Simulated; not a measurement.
# MgSiS3 (model cell, started as cubic perovskite with Si in the octahedra): phonon inputs changed

Wanted: the effect of changed and faulty phonon settings on MgSiS3 (model cell, started as cubic perovskite with Si in the octahedra).

Calculated with an electronic-structure code; DFT LDA, scalar-relativistic, plane waves, PAW; PAW set soft_1.

The structure was built from a prototype and need not be the compound's stable phase.

## (1) The starting structure

The structure is cubic, space group Pm-3m (No. 221). The conventional cell has a = 4.469 Å, b = 4.469 Å, c = 4.469 Å, α = 90.00°, β = 90.00°, γ = 90.00°. Nearest to Mg lie 12 S at 3.16 Å. Si has 6 S at 2.23 Å nearest. Nearest to S lie 2 Si at 2.23 Å and 4 Mg at 3.16 Å. Farther neighbours and most contacts between anions are not listed.

## (2) Modes at Γ

The cell comes from relaxations at this level that are not shown. The zone centre comes first: it holds the modes that light can see, as far as symmetry allows. No field response is asked, since the mesh shows no gap.

Contents of input.yaml:

```yaml
crystal:
  lattice:
    - [4.4685187904, 0.0, 0.0]
    - [0.0, 4.4685187904, 0.0]
    - [0.0, 0.0, 4.4685187904]
  atoms:
    - { symbol: Mg, position: [0.0, 0.0, 0.0] }
    - { symbol: Si, position: [0.5, 0.5, 0.5] }
    - { symbol: S, position: [0.5, 0.5, 0.0] }
    - { symbol: S, position: [0.5, 0.0, 0.5] }
    - { symbol: S, position: [0.0, 0.5, 0.5] }
kpoints:
  mp_grid: { grid: [8, 8, 8] }
hamiltonian:
  xc: lda
  pseudopotentials: { kind: paw, paw: { folder: soft_1 }, xc_functional: pbe }
scf:
  occupations: { method: methfessel_paxton, width: 0.2 }
output:
  eigenvalues: true
phonons:
  method: dfpt
```

Launch:

```console
$ dft run input.yaml --threads 4 --pin off --max-ram 16384MiB --backend cpu --events-out ev --progress --plain --runs-dir out
```

Numbers of over 12 decimals in the logs are rounded to 6 here.

Log:

```text
zone centre: on kpoints.mp_grid the ground state, and the responses unless they are solved on pairs of k-points, stand on 125 of the mesh's 512 k-points, reduced under 8 symmetry operations, with k and −k counted as one. Each operation leaves every solved displacement unchanged or reverses it
Engine: dft, aarch64-unknown-linux-gnu
Pseudopotentials: kind: paw
Pseudopotential: Mg, paw, valence charge 10, recommended cutoff 420 eV (normal), soft_1/Mg.paw
Pseudopotential: Si, paw, valence charge 4, recommended cutoff 420 eV (normal), soft_1/Si.paw
Pseudopotential: S, paw, valence charge 6, recommended cutoff 420 eV (normal), soft_1/S.paw
Functional definition: SPW92
  exchange = slater_x
  correlation = pw_c
Crystal: 5 atoms, lattice volume = 89.226 Å³
Basis set: ecut = 420 eV, 1743 PW (Γ), exchange–correlation on 60×60×60 points (8 copies of the dense FFT grid, shifted against one another)
Bands: 21, of which v1, the nominal top of the filled ones, is band 16 counted from 1 (15 counted from 0)
Symmetry: 48 space group operations
k-points: 125 of 512 (irreducible under 8 space group operations)
Non-local potential: Mg, projectors of the file, l = 0: 3, l = 1: 2, l = 2: 1
Non-local potential: Si, projectors of the file, l = 0: 2, l = 1: 2, l = 2: 1
Non-local potential: S, projectors of the file, l = 0: 2, l = 1: 2, l = 2: 1
PAW form: soft (Blöchl's): semilocal exchange-correlation on the pseudo side does not see the compensation charge
PAW frozen core: Mg, regenerated for the run's functional, and the local potential with it (the file was generated under x = pbe(κ = 0.804, μ = 0.219515), c = pbe(β = 0.066725))
PAW frozen core: Si, regenerated for the run's functional, and the local potential with it (the file was generated under x = pbe(κ = 0.804, μ = 0.219515), c = pbe(β = 0.066725))
PAW frozen core: S, regenerated for the run's functional, and the local potential with it (the file was generated under x = pbe(κ = 0.804, μ = 0.219515), c = pbe(β = 0.066725))
PAW one-centre angular grid: Mg, 110 points (default); XC on 64 Gauss nodes
PAW one-centre angular grid: Si, 110 points (default); XC on 64 Gauss nodes
PAW one-centre angular grid: S, 110 points (default); XC on 64 Gauss nodes
Initial density: superposition of atomic densities (chi_scale 0.1, normalization cell, long waves kept (reshape's long-wave potential 0.01 eV rms))
Initial wavefunctions: pseudopotential atomic-orbital guess
Functional: x = slater, c = lda
SCF iter   1: F=—  HF=-5120.434134 eV  |F-HF|=—  |Δ(HF+E_count)|=         —  Δρ=3.31e-2  dr2=7.39e-1  ethr=3.10e-3  ⟨swp⟩=6.6  Hψ=15345  notcnv=0
preconditioner: auto → Kerker (q_TF=auto, 2.300 Å⁻¹)  [metal: Δε(μ)=0.020 eV  Ē_g=9.517 eV  σ=0.200 eV  W_gap=0.08  n_scr=18 (ndim 8)  ℏωp=19.3 eV  f_vac=0.000  D(μ)=2.31/eV (n_scr^D=18)]
SCF iter   2: F=—  HF=-5120.286498 eV  |F-HF|=—  |Δ(HF+E_count)|=   1.48e-1  S|Δr|=    0.00e0  Δρ=1.77e-2  dr2=2.01e-1  ethr=2.31e-3  ⟨swp⟩=2.0  Hψ=3930  notcnv=0  defer=33
SCF iter   3: F=—  HF=-5120.260005 eV  |F-HF|=—  |Δ(HF+E_count)|=   2.65e-2  S|Δr|=    0.00e0  Δρ=2.88e-3  dr2=7.73e-3  ethr=6.27e-4  ⟨swp⟩=3.0  Hψ=4823  notcnv=0  defer=33
SCF iter   4: F=—  HF=-5120.260118 eV  |F-HF|=—  |Δ(HF+E_count)|=   1.13e-4  S|Δr|=    0.00e0  Δρ=6.90e-4  dr2=9.79e-4  ethr=2.42e-5  ⟨swp⟩=2.5  Hψ=3835  notcnv=0  defer=33
SCF iter   5: F=—  HF=-5120.259904 eV  |F-HF|=—  |Δ(HF+E_count)|=   2.14e-4  S|Δr|=    0.00e0  Δρ=2.26e-4  dr2=4.58e-5  ethr=3.06e-6  ⟨swp⟩=2.4  Hψ=4014  notcnv=0  defer=33
SCF iter   6: F=—  HF=-5120.259882 eV  |F-HF|=—  |Δ(HF+E_count)|=   2.22e-5  S|Δr|=    0.00e0  Δρ=6.72e-5  dr2=4.42e-6  ethr=1.43e-7  ⟨swp⟩=2.1  Hψ=4392  notcnv=0  defer=33
SCF iter   7: F=—  HF=-5120.259881 eV  |F-HF|=—  |Δ(HF+E_count)|=   1.31e-6  S|Δr|=    0.00e0  Δρ=1.36e-5  dr2=2.52e-7  ethr=1.38e-8  ⟨swp⟩=2.3  Hψ=4403  notcnv=0  defer=33
SCF iter   8: F=—  HF=-5120.259879 eV  |F-HF|=—  |Δ(HF+E_count)|=   1.31e-6  S|Δr|=    0.00e0  Δρ=1.91e-6  dr2=4.01e-9  ethr=7.87e-10  ⟨swp⟩=2.3  Hψ=4601  notcnv=0  defer=48
SCF iter   9: F=—  HF=-5120.259879 eV  |F-HF|=—  |Δ(HF+E_count)|=  2.25e-10  S|Δr|=    0.00e0  Δρ=4.14e-7  dr2=2.02e-10  ethr=1.25e-11  ⟨swp⟩=2.7  Hψ=4504  notcnv=0  defer=48
SCF iter  10: F=-5120.259879 eV  HF=-5120.259879 eV  |F-HF|=9.09e-13  |Δ(HF+E_count)|=  3.64e-12  S|Δr|=    0.00e0  Δρ=9.15e-8  dr2=8.87e-12  ethr=1.00e-12  ⟨swp⟩=9.2  Hψ=15228  notcnv=0
SCF 1 converged in 10 iterations: F = -5120.259879 eV  dr2 = 8.87e-12
  greatest PAW one-centre occupation: 1.000 electrons in one spin orbital (limit 2), on the Mg atom at site 0 (counted from 0), in its partial waves of l = 0
DFPT response loops at Γ: preconditioner auto → Kerker (q_TF=auto, 2.300 Å⁻¹) (partly filled bands, converged f_vac=0.000); β = 1.00, the filter's whole step (`scf.mixing.beta` (0.50) is not read by the response loops under this deck's `scf.mixing.preconditioner`; to damp them name `kerker` or `kerker_dos`, under which they read `scf.mixing.beta`, and type it under 1.00, their step now; both keys bind the ground state too); Broyden in place of MSR1
SCF converged after 10 iterations
Stability not checked: this state was not tested for a lower state beside it, because cold or Methfessel-Paxton smearing, or corrected tetrahedra, fill the levels in a way that the test cannot read (fill_not_monotonic; see scf.lower_state_search)
Free energy (F): -5120.259879 eV
Harris-Foulkes:  -5120.259879 eV  (|F-HF|=9.09e-13)
Internal energy: -5120.262792 eV  (E = F + TS)
E sigma→0 (E₀):  -5120.260607 eV
Entropy (-TS):   0.002912 eV (0.582 meV/atom)
Fermi energy:    7.276201 eV
--- Per-component energies (eV) ---
  E_band       = -327.546740
  E_kinetic    = 437.156316
  E_local      = -2018.316507  (includes V_loc(G=0)·N_el)
  E_nonlocal   = 325.344380
  E_hartree    = 671.864803
  E_xc         = -349.665908
  E_vxc        = -334.636892  (∫ρ·V_xc dr)
  E_paw        = -2497.066767  (= ΣΔE_a)
  E_vpaw       = -80.823546  (= ΣTr[D̂ρ^β])
  E_aug_tail   = -0.000111  (compensation charges beyond the density's cutoff)
  E_ewald      = -1690.273399
  E_core_change = 0.694403  (= ΣΔE_core)
  E_smearing   = 0.002912  (= −TS)
  E_closure    = -0.000000  (closes the sum)
  Σ components = -5120.259879   (vs F -5120.259879, Δ=0.00e0)
--- Band table (eV; the first three rows and the last of 125) ---
  k-point 0: bands = [... 12 lower, 6.0030, 6.0030, 6.1034, 6.1034, 6.1034, 8.4819, 11.3011, 11.3011, ... 1 higher]
  k-point 1: bands = [... 12 lower, 5.7496, 5.7496, 5.8485, 6.0814, 6.0814, 9.0371, 11.3721, 11.7657, ... 1 higher]
  k-point 2: bands = [... 12 lower, 5.1452, 5.4216, 5.5164, 6.1221, 6.1221, 10.0278, 11.5644, 11.8511, ... 1 higher]
  k-point 124: bands = [... 12 lower, 5.2964, 6.6452, 7.8567, 7.8567, 7.8567, 9.8438, 9.8438, 9.8438, ... 1 higher]
--- Phonons (Γ-DFPT): 4 representative perturbations + reference, on 125 of 512 k-points (Σ response iterations 12) ---
  k mesh reduced under 8 symmetry operations, with k and −k counted as one. Each operation leaves every solved displacement unchanged or reverses it
  ASR residual: 3.779e-5 → 0.000e0 eV/Å²; symmetrization residual: 6.753e-6 eV/Å²
  ASR residual per site (eV/Å²): 3.78e-5 7.37e-6 1.41e-5 1.41e-5 1.41e-5
  Γ frequencies (cm⁻¹): -229.69 -229.69 -229.69 -179.10 -179.10 -179.10 -19.60 -19.60 -19.60 0.00 0.00 0.00 409.31 409.31 409.31
  non-analytic LO–TO correction: not included (Born effective charges unavailable; polar crystals: no LO–TO splitting at Γ)
```

Elapsed: 23 s, on 4 threads of Arm Neoverse V1, shared host; peak memory 0.86 GiB; 88 s of CPU time.

In the SCF lines HF is the Harris–Foulkes energy and dr2 the Hartree energy of the density residual, in eV; the loop may stop once dr2 is under the threshold and the program's other checks hold. Hψ counts applications of the Hamiltonian.

This step gave:

```
volume per atom                                         : 17.85 Å³
gap on the k-mesh                                       : 0 eV
sum-rule residual before enforcement                    : 3.78e-5 eV/Å²
point group                                             : m-3m
highest optical mode at the zone centre (no LO-TO term) : 409.3 cm⁻¹
lowest optical zone-centre mode                         : -229.7 cm⁻¹
```

Patterns of degenerate modes are one choice out of their space. Modes at Γ, with each element's share of the kinetic energy (negative means imaginary):

```csv
mode,frequency (cm⁻¹),symmetry,Mg %,Si %,S %
1,-229.7,T2u,0,0,100
2,-229.7,T2u,0,0,100
3,-229.7,T2u,0,0,100
4,-179.1,T1u,57,6,37
5,-179.1,T1u,57,6,37
6,-179.1,T1u,57,6,37
7,-19.6,T1u,27,52,21
8,-19.6,T1u,27,52,21
9,-19.6,T1u,27,52,21
10,0.0,acoustic,16,19,65
11,0.0,acoustic,16,19,65
12,0.0,acoustic,16,19,65
13,409.3,T1u,0,23,77
14,409.3,T1u,0,23,77
15,409.3,T1u,0,23,77
```

Displacements in mode 2 (-229.7 cm⁻¹), the largest set to 1:
```
Mg1  0.00  0.00  0.00
Si2  0.00  0.00  0.00
S3  -0.09  0.32  0.00
S4   0.09  0.00 -1.00
S5   0.00 -0.32  1.00
```

Displacements in mode 6 (-179.1 cm⁻¹), the largest set to 1:
```
Mg1  0.08  1.00  0.19
Si2  0.03  0.31  0.06
S3  -0.04 -0.50 -0.01
S4  -0.04 -0.04 -0.09
S5   0.00 -0.50 -0.09
```

Before it was imposed, the acoustic sum rule was missed by 3.8e-5 eV/Å². Small misses are needed for a sound result but don't prove that mesh and cutoff are converged. The lowest optical mode is imaginary, 229.7i cm⁻¹, so the energy falls along it.

## (3) Phonons on a q mesh

Stability and thermal properties need the whole zone. Linear response on a 4×4×4 q mesh gives force constants as far as a supercell of that size would.

Edit input.yaml of step 2 so:

```diff
@@ -22 +22,8 @@
   method: dfpt
+  qmesh: [4, 4, 4]
+  temperatures: { t_max: 1000, t_step: 50 }
+  qpath:
+    path:
+      - [[0.0, 0.0, 0.0], [0.0, 0.5, 0.0], [0.5, 0.5, 0.0], [0.0, 0.0, 0.0], [0.5, 0.5, 0.5], [0.0, 0.5, 0.0]]
+      - [[0.5, 0.5, 0.5], [0.5, 0.5, 0.0]]
+    npoints: 10
```

Log:

```text
[...]
Crystal: 5 atoms, lattice volume = 89.226 Å³
Basis set: ecut = 420 eV, 1743 PW (Γ), exchange–correlation on 60×60×60 points (8 copies of the dense FFT grid, shifted against one another)
Bands: 21, of which v1, the nominal top of the filled ones, is band 16 counted from 1 (15 counted from 0)
Symmetry: 48 space group operations
k-points: 35 of 512
[...]
SCF iter   1: F=—  HF=-5120.434216 eV  |F-HF|=—  |Δ(HF+E_count)|=         —  Δρ=3.31e-2  dr2=7.39e-1  ethr=3.10e-3  ⟨swp⟩=6.6  Hψ=4283  notcnv=0
[...]
SCF iter  10: F=-5120.259879 eV  HF=-5120.259879 eV  |F-HF|=0.00e0  |Δ(HF+E_count)|=  1.82e-12  S|Δr|=    0.00e0  Δρ=9.18e-8  dr2=8.74e-12  ethr=1.00e-12  ⟨swp⟩=8.7  Hψ=4236  notcnv=0
SCF 1 converged in 10 iterations: F = -5120.259879 eV  dr2 = 8.74e-12
[...]
iter 1 solved again at ethr=9.37e-7 eV; its pass at ethr=3.10e-3 eV (dr2=3.00e-4 eV) is discarded
SCF iter   1: F=—  HF=-5120.259877 eV  |F-HF|=—  |Δ(HF+E_count)|=         —  Δρ=3.27e-6  dr2=1.16e-8  ethr=9.37e-7  ⟨swp⟩=3.5  Hψ=6173  notcnv=0
eigensolver tolerance schedule: the retry pair's looser diagonalisation over-reported the residual by 25916.32 of it (diagonalisation noise at an unbounded share of the residual, at the tolerance the schedule requests for it); recorded, not acted on — ethr = c·dr2/N_el stays at c = 1.0e-1
[...]
SCF iter   2: F=—  HF=-5120.259879 eV  |F-HF|=—  |Δ(HF+E_count)|=   2.49e-6  S|Δr|=    0.00e0  Δρ=2.16e-6  dr2=5.27e-9  ethr=3.62e-11  ⟨swp⟩=4.7  Hψ=2199  notcnv=0
[...]
SCF iter   8: F=-5120.259879 eV  HF=-5120.259879 eV  |F-HF|=7.28e-12  |Δ(HF+E_count)|=  5.46e-12  S|Δr|=    0.00e0  Δρ=9.60e-8  dr2=9.86e-12  ethr=1.00e-12  ⟨swp⟩=1.0  Hψ=1612  notcnv=0
SCF 2 converged in 8 iterations: F = -5120.259879 eV  dr2 = 9.86e-12
phonons: the bands overlap, so this run is a metal and interpolates without the dipole-dipole term. If the crystal is really an insulator or semiconductor, its LO-TO splitting is missing
NSCF: frozen V_eff on 35 k-points
[...]
DFPT response loops at q = (0, 0, 0) (fractional): preconditioner auto → Kerker (q_TF=auto, 2.300 Å⁻¹) (partly filled bands, converged f_vac=0.000); β = 1.00, the filter's whole step (`scf.mixing.beta` (0.50) is not read by the response loops under this deck's `scf.mixing.preconditioner`; to damp them name `kerker` or `kerker_dos`, under which they read `scf.mixing.beta`, and type it under 1.00, their step now; both keys bind the ground state too); Broyden in place of MSR1
[...]
SCF converged after 10 iterations
[...]
Free energy (F): -5120.259879 eV
[...]
Internal energy: -5120.262792 eV  (E = F + TS)
E sigma→0 (E₀):  -5120.260607 eV
Entropy (-TS):   0.002912 eV (0.582 meV/atom)
Fermi energy:    7.276201 eV
[...]
--- Band table (eV; the first three rows and the last of 35) ---
  k-point 0: bands = [... 12 lower, 6.0030, 6.0030, 6.1034, 6.1034, 6.1034, 8.4819, 11.3011, 11.3011, ... 1 higher]
  k-point 1: bands = [... 12 lower, 5.7496, 5.7496, 5.8485, 6.0814, 6.0814, 9.0371, 11.3721, 11.7657, ... 1 higher]
  k-point 2: bands = [... 12 lower, 5.1452, 5.4216, 5.5164, 6.1221, 6.1221, 10.0278, 11.5644, 11.8511, ... 1 higher]
  k-point 34: bands = [... 12 lower, 5.2964, 6.6452, 7.8567, 7.8567, 7.8567, 9.8438, 9.8438, 9.8438, ... 1 higher]
--- Phonons (Γ-DFPT): 4 representative perturbations + reference (Σ response iterations 12) ---
  ASR residual: 4.317e-5 → 0.000e0 eV/Å²; symmetrization residual: 7.060e-6 eV/Å²
  ASR residual per site (eV/Å²): 4.32e-5 1.12e-5 1.25e-5 1.25e-5 1.25e-5
[...]
--- Phonons (arbitrary-q DFPT): 10 irreducible q on the 4×4×4 mesh ---
  q = [0.0000, 0.0000, 0.0000] (star 1, of the zone-centre solve; hermiticity 1.02e-6, symmetrization 4.99e-13): -229.69 -229.69 -229.69 -179.10 -179.10 -179.10 -19.60 -19.60 -19.60 0.00 0.00 0.00 409.31 409.31 409.31
  q = [0.0000, 0.0000, 0.2500] (star 6, 9 solved perturbations in 1560 linear systems a pass and spin channel, the states on 200 of 512 k-point pairs; hermiticity 8.04e-7, symmetrization 3.07e-13): -239.07 -176.43 -176.43 -167.86 -161.91 -161.91 -18.29 -14.13 -14.13 68.96 68.96 202.44 393.15 406.12 406.12
[...]
q = [0.0000, 0.2500, -0.5000] (star 12, 15 solved perturbations on 200 of 512 k-point pairs; hermiticity 6.49e-7, symmetrization 2.71e-14): -235.78 -202.96 -163.25 -156.38 -119.12 -81.78 -67.44 -54.10 64.60 117.00 233.21 339.56 346.65 401.58 404.80
[...]
sum rule: each row above includes the acoustic sum rule's correction from the zone centre's row sums; it moved no ω² by more than (0.70 cm⁻¹)²
  mesh force constants: q→R imaginary residual 4.51e-19; ASR residual 4.317e-5 → 0.000e0 eV/Å²; symmetrization residual 2.665e-14 eV/Å²
  interpolated dispersion: 62 rows × 15 modes
  density of states and harmonic sums: on the 16×16×16 q-mesh, interpolated from the force constants of a 4×4×4 supercell (no non-analytic term)
  largest difference from the sums on the solved wave vectors: F 6.78e-2 eV, S 8.79e-5 and C_V 2.02e-5 eV/K
  zero-point energy: 0.122477 eV/cell   skipped modes (ω ≤ 0): 1211, of them read as no rigid motion or as one in doubt: 1208 (7.250e0 modes/cell left out, lowest -264.10 cm⁻¹)   left out of the sums: 4.83e-1 of the cell's modes: C_V's classical limit lies that fraction below 3 k_B per atom; for a crystal, a wire or a layer, F and S can be off by more, and a phonons.interpolated_qmesh denser along its periods is the remedy for the sampling
```

The job ended after 9.3 min (4 threads; peak memory 2.1 GiB; 37 min of CPU time).

This step gave:

| Property | Result |
| --- | --- |
| sum-rule residual before enforcement | 4.32e-5 eV/Å² |
| lowest frequency on the path | -264.1 cm⁻¹ |
| highest frequency on the path or at a solved wavevector | 431.7 cm⁻¹ |
| lowest mode on the q mesh (acoustic modes at Γ apart) | -264.1 cm⁻¹ |

Frequencies (cm⁻¹) solved at each irreducible wavevector; negative means imaginary. Frequencies by wavevector, by row:

```csv
q in reciprocal lattice units,star,mode 1,mode 2,mode 3,mode 4,mode 13,mode 14,mode 15
0 0 0,1,-229.7,-229.7,-229.7,-179.1,409.3,409.3,409.3
0 0 0.25,6,-239.1,-176.4,-176.4,-167.9,393.1,406.1,406.1
0 0 -0.5,3,-264.1,-171.7,-171.7,-151.3,365.3,405.7,405.7
0 0.25 0.25,12,-211.5,-190.4,-168.4,-161.6,372.5,402.5,409.6
0 0.25 -0.5,12,-235.8,-203,-163.2,-156.4,346.6,401.6,404.8
0 -0.5 -0.5,3,-231.3,-201.5,-201.5,-114.6,348.7,395.8,397.9
0.25 0.25 0.25,8,-204.1,-196.1,-196.1,-154.9,367.9,367.9,422.6
0.25 0.25 -0.5,12,-227.2,-221.9,-188.7,-162.4,351.4,368.6,427.6
0.25 -0.5 -0.5,6,-233.9,-221.1,-221.1,-154.2,360.1,360.1,427.4
-0.5 -0.5 -0.5,1,-237.6,-237.6,-237.6,-159.5,369.5,369.5,426.6
```

Symmetry leaves 10 wavevectors to solve. The lowest mode among them, the acoustic zeros apart, lies at q = (0, 0, -0.5) and is imaginary, 264.1i cm⁻¹, so the energy falls along it.

## (4) Test: Anderson mixing at beta 1.5

The change under test: Anderson mixing at beta 1.5. Strong mixing can keep the SCF from settling. Against the base run the input also has no q mesh and a cap on SCF iterations.

This step: DFT LDA, scalar-relativistic, plane waves, PAW.

input.yaml, the sections that differ from step 3:

```yaml
scf:
  occupations: { method: methfessel_paxton, width: 0.2 }
  max_iter: 90
  mixing: { algorithm: anderson, beta: 1.5, ndim: 1, preconditioner: none }
phonons:
  method: dfpt
# crystal, kpoints, hamiltonian, output: as in step 3
```

Log:

```text
Error: invalid value for `scf.mixing.beta`: must be finite and in (0, 1]; got 1.5
```

Elapsed: 0.03 s, on 4 threads; peak memory 0.032 GiB.

The input was rejected at the start.

The program's message: “Error: invalid value for `scf.mixing.beta`: must be finite and in (0, 1]; got 1.5”

The fault put into the input: mixing far too strong.

[end of part 1 of 2]

[Logs are printed without paths, hosts, clocks, repeated set-up lines and the standing remarks that a program may print on its own settings, such as how far it seeks lower states.]

[Hosts, paths, dates, database ids (printed as entryN), source tags and the programs' standing remarks are cut or masked in the printed files.]
